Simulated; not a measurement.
**Dielectric response of RbCl (001) films**

How well do thin rocksalt RbCl (001) films screen a perpendicular field?

Program: an electronic-structure code. Level of theory: plane-wave DFT, PBE, built-in PAW (set soft_1); PAW set soft_1, in the first sound run; inputs show where later runs differ. Results are calculated unless marked as measured.

Report form: the programs' logs are mostly left out.

**1. Starting point**

The cell holds 6 atoms: 3 Rb and 3 Cl. Its edges and angles: a = 4.653 Å, b = 4.653 Å, c = 24.580 Å, α = 90.0°, β = 90.0°, γ = 90.0°. It derives from RbCl (rocksalt RbCl). Vacuum lies along c.

**2. Relaxing the film, 6 atoms, units 3**

The structure is relaxed first, because levels and dipoles at a surface follow the positions of the outer atoms.

input.yaml reads:

```yaml
crystal:
  lattice:
    - [4.65276262, 0.0, 0.0]
    - [0.0, 4.65276262, 0.0]
    - [0.0, 0.0, 24.58]
  atoms:
    - { symbol: Rb, position: [0.5, 0.5, 0.3661513426] }
    - { symbol: Cl, position: [0.0, 0.0, 0.3661513426] }
    - { symbol: Rb, position: [0.0, 0.0, 0.5] }
    - { symbol: Cl, position: [0.5, 0.5, 0.5] }
    - { symbol: Rb, position: [0.5, 0.5, 0.6338486574] }
    - { symbol: Cl, position: [0.0, 0.0, 0.6338486574] }
kpoints:
  mp_grid: { grid: [6, 6, 1] }
hamiltonian:
  xc: pbe
  pseudopotentials: { kind: paw, paw: { folder: soft_1 } }
scf:
  occupations: { method: fixed }
  convergence: { dr2_threshold: 1.0e-09 }
efield:
  axis: 3
  dipole_correction: true
  ramp_position: 0.97
  ramp_width: 0.06
relax:
  f_tol: 0.003
  max_steps: 100
output:
  write_potential: true
  write_density: true
  volumetric_format: npy
```

The run is started by

```sh
dft run input.yaml --threads 4 --pin off --max-ram 8192MiB --backend cpu --events-out ev --progress --plain --runs-dir out
```

Run time: 13 s. Hardware: 4 threads of Arm Neoverse V1, shared host; peak memory 0.74 GiB; 47 s of CPU time.

Step by step:

```
step  energy less that of the first step (eV)  largest force component (eV/Å)
   1                                   0.0000                          0.0615
   2                                  -0.0033                          0.0238
   3                                  -0.0045                          0.0034
   4                                  -0.0045                          0.0002
```

The run keeps the 8 symmetry operations that it works with, so distortions that break them were not tested.

The atoms that moved most (Å):

```
atom     dx     dy      dz  length
 Cl2  0.000  0.000  -0.065   0.065
 Cl6  0.000  0.000   0.065   0.065
 Rb5  0.000  0.000   0.043   0.043
 Rb1  0.000  0.000  -0.043   0.043
```

Final coordinates:

```xyz
6
Lattice="4.6528 0.0000 0.0000 0.0000 4.6528 0.0000 0.0000 0.0000 24.5800" Properties=species:S:1:pos:R:3
Rb    2.3264    2.3264    8.9565
Cl    0.0000    0.0000    8.9355
Rb    0.0000    0.0000   12.2900
Cl    2.3264    2.3264   12.2900
Rb    2.3264    2.3264   15.6235
Cl    0.0000    0.0000   15.6445
```

This step gave:

```
gap on the k-mesh             : 4.758 eV
dipole along the normal       : 8.64e-8 e·Å
ionisation energy, upper face : 6.006 eV
electron affinity, upper face : 1.248 eV
```

Running mean over 3.29 Å of the planar mean; the ramp of the sawtooth is left out. Table of electron's electrostatic potential energy less the highest filled level by z:

z (Å), electron's electrostatic potential energy less the highest filled level (eV) and a bar:
```
        4       6.01 ##############################
        5       6.00 ##############################
        6       5.94 ##############################
        7       4.55 ######################
        8       0.90 ##
        9       0.48 
       10       0.55 #
       11       0.62 #
       12       0.46 
       13       0.48 
       14       0.69 #
       15       0.48 
       16       0.53 
       17       2.03 ########
       18       5.60 ############################
       19       5.99 ##############################
       20       6.00 ##############################
       21       6.01 ##############################
```

The relaxation took 4 steps and lowered the energy by 0.0045 eV; the largest force on the free atoms ends at 1.9e-4 eV/Å.

The gap is 4.76 eV, with the valence edge 6.01 eV and the conduction edge 1.25 eV under the upper vacuum level.

**3. Single point on the relaxed film, 6 atoms, units 3**

The film was relaxed beforehand; a single point on the relaxed positions gives its levels and potential.

input.yaml, the sections that differ from step 2:

```yaml
crystal:
  lattice:
    - [4.65276262, 0.0, 0.0]
    - [0.0, 4.65276262, 0.0]
    - [0.0, 0.0, 24.58]
  atoms:
    - { symbol: Rb, position: [0.5, 0.5, 0.3643817579] }
    - { symbol: Cl, position: [0.0, 0.0, 0.3635260552] }
    - { symbol: Rb, position: [0.0, 0.0, 0.5000000032] }
    - { symbol: Cl, position: [0.5, 0.5, 0.4999999964] }
    - { symbol: Rb, position: [0.5, 0.5, 0.6356182454] }
    - { symbol: Cl, position: [0.0, 0.0, 0.6364739419] }
output:
  eigenvalues: true
  write_potential: true
  write_density: true
  volumetric_format: npy
# kpoints, hamiltonian, scf, efield: as in step 2
# relax: removed
```

Run time: 5.5 s. Hardware: 4 threads; peak memory 0.74 GiB; 20 s of CPU time.

This step gave:

```
dipole along the normal : 1.19e-7 e·Å
```

Running mean over 3.29 Å of the planar mean; the ramp of the sawtooth is left out. The electron's electrostatic potential energy less the highest filled level by z:

```
z (Å)  electron's electrostatic potential energy less the highest filled level (eV)
  3.5                                                                          6.01
  4.0                                                                          6.01
  4.5                                                                          6.01
  5.0                                                                          6.00
  5.5                                                                          5.99
  6.0                                                                          5.94
  6.5                                                                          5.69
  7.0                                                                          4.55
  7.5                                                                          2.34
  8.0                                                                         0.899
  8.5                                                                         0.546
  9.0                                                                         0.480
  9.5                                                                         0.480
 10.0                                                                         0.554
 10.5                                                                         0.681
 11.0                                                                         0.622
 11.5                                                                         0.490
 12.0                                                                         0.459
 12.5                                                                         0.457
 13.0                                                                         0.481
 13.5                                                                         0.598
 14.0                                                                         0.685
 14.5                                                                         0.578
 15.0                                                                         0.484
 15.5                                                                         0.477
 16.0                                                                         0.527
 16.5                                                                         0.793
 17.0                                                                          2.03
 17.5                                                                          4.23
 18.0                                                                          5.60
 18.5                                                                          5.92
 19.0                                                                          5.99
 19.5                                                                          6.00
 20.0                                                                          6.00
 20.5                                                                          6.01
 21.0                                                                          6.01
 21.5                                                                          6.01
```

The gap is 4.76 eV, with the valence edge 6.01 eV and the conduction edge 1.25 eV under the upper vacuum level.

**4. Single point, 6 atoms, units 3, field 0.05 V/Å**

A sawtooth potential applies the field, turning back in the middle of the vacuum. With the dipole correction the typed value is the field outside the slab. The induced dipole is small, so the SCF threshold is tight.

Edit input.yaml of step 3 so:

```diff
@@ -19,3 +19,3 @@
   occupations: { method: fixed }
-  convergence: { dr2_threshold: 1.0e-09 }
+  convergence: { dr2_threshold: 1.0e-10 }
 efield:
@@ -25,4 +25,4 @@
   ramp_width: 0.06
+  amplitude: 0.05
 output:
-  eigenvalues: true
   write_potential: true
```

The job ended after 5.3 s (4 threads; peak memory 0.73 GiB).

This step gave:

* gap on the k-mesh: 4.660 eV
* dipole along the normal: 0.03489 e·Å

The dipole is 0.0349 e·Å, and the gap on the mesh 4.660 eV.

**5. Atoms held, 6 atoms, units 3, field -0.05 V/Å**

Edit input.yaml of step 4 so:

```diff
@@ -25,3 +25,3 @@
   ramp_width: 0.06
-  amplitude: 0.05
+  amplitude: -0.05
 output:
```

Wall time 5.9 s (4 threads); peak memory 0.73 GiB; 21 s of CPU time.

The dipole is -0.0349 e·Å, and the gap on the mesh 4.660 eV.

**6. Response with the atoms held, 6 atoms, units 3**

This step: plane-wave DFT, PBE, built-in PAW (set soft_1); response to a field along the normal, atoms held; PAW set soft_1.

The two fields give this film's response with the atoms held: the electronic part.

Numbers from this step:

* equivalent conductor thickness p/(ε₀AE): 5.833 Å
* distance between the outer atoms: 6.709 Å
* thickness: 9.87 Å

Local field over the applied field, running mean. From the potentials at -0.05 and 0.05 V/Å; running mean over 3.29 Å, taken twice. Table of local field over applied field by z:

```
z (Å)  local field over applied field
  4.0                           0.991
  4.5                           0.989
  5.0                           0.974
  5.5                           0.943
  6.0                           0.893
  6.5                           0.826
  7.0                           0.748
  7.5                           0.666
  8.0                           0.588
  8.5                           0.523
  9.0                           0.475
  9.5                           0.446
 10.0                           0.433
 10.5                           0.429
 11.0                           0.428
 11.5                           0.428
 12.0                           0.429
 12.5                           0.429
 13.0                           0.429
 13.5                           0.428
 14.0                           0.429
 14.5                           0.432
 15.0                           0.443
 15.5                           0.469
 16.0                           0.514
 16.5                           0.577
 17.0                           0.653
 17.5                           0.735
 18.0                           0.814
 18.5                           0.883
 19.0                           0.936
 19.5                           0.970
 20.0                           0.988
 20.5                           0.994
```

Electrons, planar mean, per unit field. Induced electron density against z:

```
z (Å)  induced electron density (e/Å³ per V/Å)
  4.0                                   1.9e-6
  4.5                                   5.9e-6
  5.0                                   1.8e-5
  5.5                                   5.4e-5
  6.0                                   1.5e-4
  6.5                                   4.1e-4
  7.0                                  0.00101
  7.5                                  0.00226
  8.0                                  0.00353
  8.5                                  0.00162
  9.0                                   2.2e-5
  9.5                                 -0.00235
 10.0                                 -0.00299
 10.5                                  -6.4e-4
 11.0                                  0.00193
 11.5                                  0.00330
 12.0                                   7.4e-4
 12.5                                  -4.4e-4
 13.0                                 -0.00311
 13.5                                 -0.00231
 14.0                                   2.3e-4
 14.5                                  0.00268
 15.0                                  0.00281
 15.5                                   1.6e-4
 16.0                                 -0.00115
 16.5                                 -0.00352
 17.0                                 -0.00252
 17.5                                 -0.00116
 18.0                                  -4.7e-4
 18.5                                  -1.8e-4
 19.0                                  -6.4e-5
 19.5                                  -2.2e-5
 20.0                                  -7.2e-6
 20.5                                  -2.3e-6
```

By hand: between -0.05 and 0.05 V/Å the dipole changes by 0.06979 e·Å, a slope of 0.6979 e·Å²/V. A perfect conductor of thickness t has p = ε₀AEt, so t = 180.95 × 0.6979 / 21.648 = 5.83 Å (e/ε₀ = 180.95 V·Å, A in Å²).

The induced dipole is that of a conductor 5.83 Å thick.

**7. Relaxing in the field, 6 atoms, field 0.05 V/Å**

This step: plane-wave DFT, PBE, built-in PAW (set soft_1); PAW set soft_1.

Now the atoms may follow the field. A weak field makes forces of meV/Å to tens of meV/Å, so the force tolerance is set well below the usual one.

Edit input.yaml of step 5 so:

```diff
@@ -25,3 +25,6 @@
   ramp_width: 0.06
-  amplitude: -0.05
+  amplitude: 0.05
+relax:
+  f_tol: 0.0006
+  max_steps: 70
 output:
```

The job ended after 12 s (4 threads; peak memory 0.72 GiB).

The steps of the relaxation:

```
step  energy less that of the first step (eV)  largest force component (eV/Å)
   1                                   0.0000                          0.0250
   2                                  -0.0005                          0.0104
   3                                  -0.0006                          0.0007
   4                                  -0.0006                          0.0001
```

The run keeps the 8 symmetry operations that it works with, so distortions that break them were not tested.

The atoms that moved most (Å):

```
atom     dx     dy      dz  length
 Cl2  0.000  0.000  -0.011   0.011
 Rb5  0.000  0.000   0.010   0.010
 Cl6  0.000  0.000  -0.010   0.010
 Rb1  0.000  0.000   0.009   0.009
```

The relaxed structure:

```xyz
6
Lattice="4.6528 0.0000 0.0000 0.0000 4.6528 0.0000 0.0000 0.0000 24.5800" Properties=species:S:1:pos:R:3
Rb    2.3264    2.3264    8.9658
Cl    0.0000    0.0000    8.9248
Rb    0.0000    0.0000   12.2930
Cl    2.3264    2.3264   12.2880
Rb    2.3264    2.3264   15.6338
Cl    0.0000    0.0000   15.6346
```

Numbers from this step:

- gap on the k-mesh: 4.738 eV
- dipole along the normal: 0.05699 e·Å

The relaxation took 4 steps and lowered the energy by 5.5e-4 eV; the largest force on the free atoms ends at 1.0e-4 eV/Å.

The dipole is 0.0570 e·Å, and the gap on the mesh 4.738 eV.

**8. Field on, atoms free, 6 atoms, field -0.05 V/Å**

The opposite sign, again from the field-free geometry; the difference of the two cancels what relaxes without a field.

Edit input.yaml of step 7 so:

```diff
@@ -25,3 +25,3 @@
   ramp_width: 0.06
-  amplitude: 0.05
+  amplitude: -0.05
 relax:
```

Elapsed: 12 s, on 4 threads; peak memory 0.72 GiB; 47 s of CPU time.

The steps of the relaxation:

```
step  energy less that of the first step (eV)  largest force component (eV/Å)
   1                                   0.0000                          0.0250
   2                                  -0.0005                          0.0104
   3                                  -0.0006                          0.0007
   4                                  -0.0006                          0.0001
```

The run keeps the 8 symmetry operations that it works with, so distortions that break them were not tested.

The atoms that moved most (Å):

```
atom     dx     dy      dz  length
 Cl6  0.000  0.000   0.011   0.011
 Rb1  0.000  0.000  -0.010   0.010
 Cl2  0.000  0.000   0.010   0.010
 Rb5  0.000  0.000  -0.009   0.009
```

Final coordinates:

```cif
data_structure
_symmetry_space_group_name_H-M 'P 1'
_symmetry_Int_Tables_number 1
_cell_length_a 4.6528
_cell_length_b 4.6528
_cell_length_c 24.5800
_cell_angle_alpha 90.000
_cell_angle_beta 90.000
_cell_angle_gamma 90.000
_cell_volume 532.11
loop_
_atom_site_label
_atom_site_type_symbol
_atom_site_fract_x
_atom_site_fract_y
_atom_site_fract_z
_atom_site_occupancy
Rb1 Rb 0.50000 0.50000 0.36396 1
Cl2 Cl 0.00000 0.00000 0.36393 1
Rb3 Rb 0.00000 0.00000 0.49988 1
Cl4 Cl 0.50000 0.50000 0.50008 1
Rb5 Rb 0.50000 0.50000 0.63524 1
Cl6 Cl 0.00000 0.00000 0.63691 1
```

The relaxation took 4 steps and lowered the energy by 5.5e-4 eV; the largest force on the free atoms ends at 1.0e-4 eV/Å.

The dipole is -0.0570 e·Å, and the gap on the mesh 4.738 eV.

**9. Response with the atoms relaxed, 6 atoms, units 3**

This step: plane-wave DFT, PBE, built-in PAW (set soft_1); response to a field along the normal, atoms relaxed; PAW set soft_1.

The two relaxed runs give the static response.

This step gave:

```
equivalent conductor thickness p/(ε₀AE) : 9.527 Å
distance between the outer atoms        : 6.710 Å
```

Local field over the applied field, running mean. From the potentials at -0.05 and 0.05 V/Å; running mean over 3.29 Å, taken twice. Table of local field over applied field by z:

```
z (Å)  local field over applied field
  4.0                           0.991
  4.5                           0.986
  5.0                           0.961
  5.5                           0.967
  6.0                           0.859
  6.5                           0.697
  7.0                           0.547
  7.5                           0.392
  8.0                           0.249
  8.5                           0.103
  9.0                         -0.0495
  9.5                          0.0189
 10.0                          0.0558
 10.5                           0.106
 11.0                           0.160
 11.5                           0.202
 12.0                           0.280
 12.5                           0.294
 13.0                           0.208
 13.5                           0.168
 14.0                           0.114
 14.5                          0.0628
 15.0                          0.0295
 15.5                         -0.0476
 16.0                          0.0691
 16.5                           0.230
 17.0                           0.368
 17.5                           0.522
 18.0                           0.674
 18.5                           0.830
 19.0                           0.963
 19.5                           0.959
 20.0                           0.983
 20.5                           0.993
```

The induced dipole is that of a conductor 9.53 Å thick.

(Part 1 of 3 ends here.)

[Logs are printed without paths, hosts, clocks, repeated set-up lines and the standing remarks that a program may print on its own settings, such as how far it seeks lower states.]

[Hosts, paths, dates, database ids (printed as entryN), source tags and the programs' standing remarks are cut or masked in the printed files.]

[Maps of the electrostatic potential energy from the program leave out the sawtooth potential of an applied field or a dipole correction, so their vacuum need not be flat; planar profiles and work functions include it.]
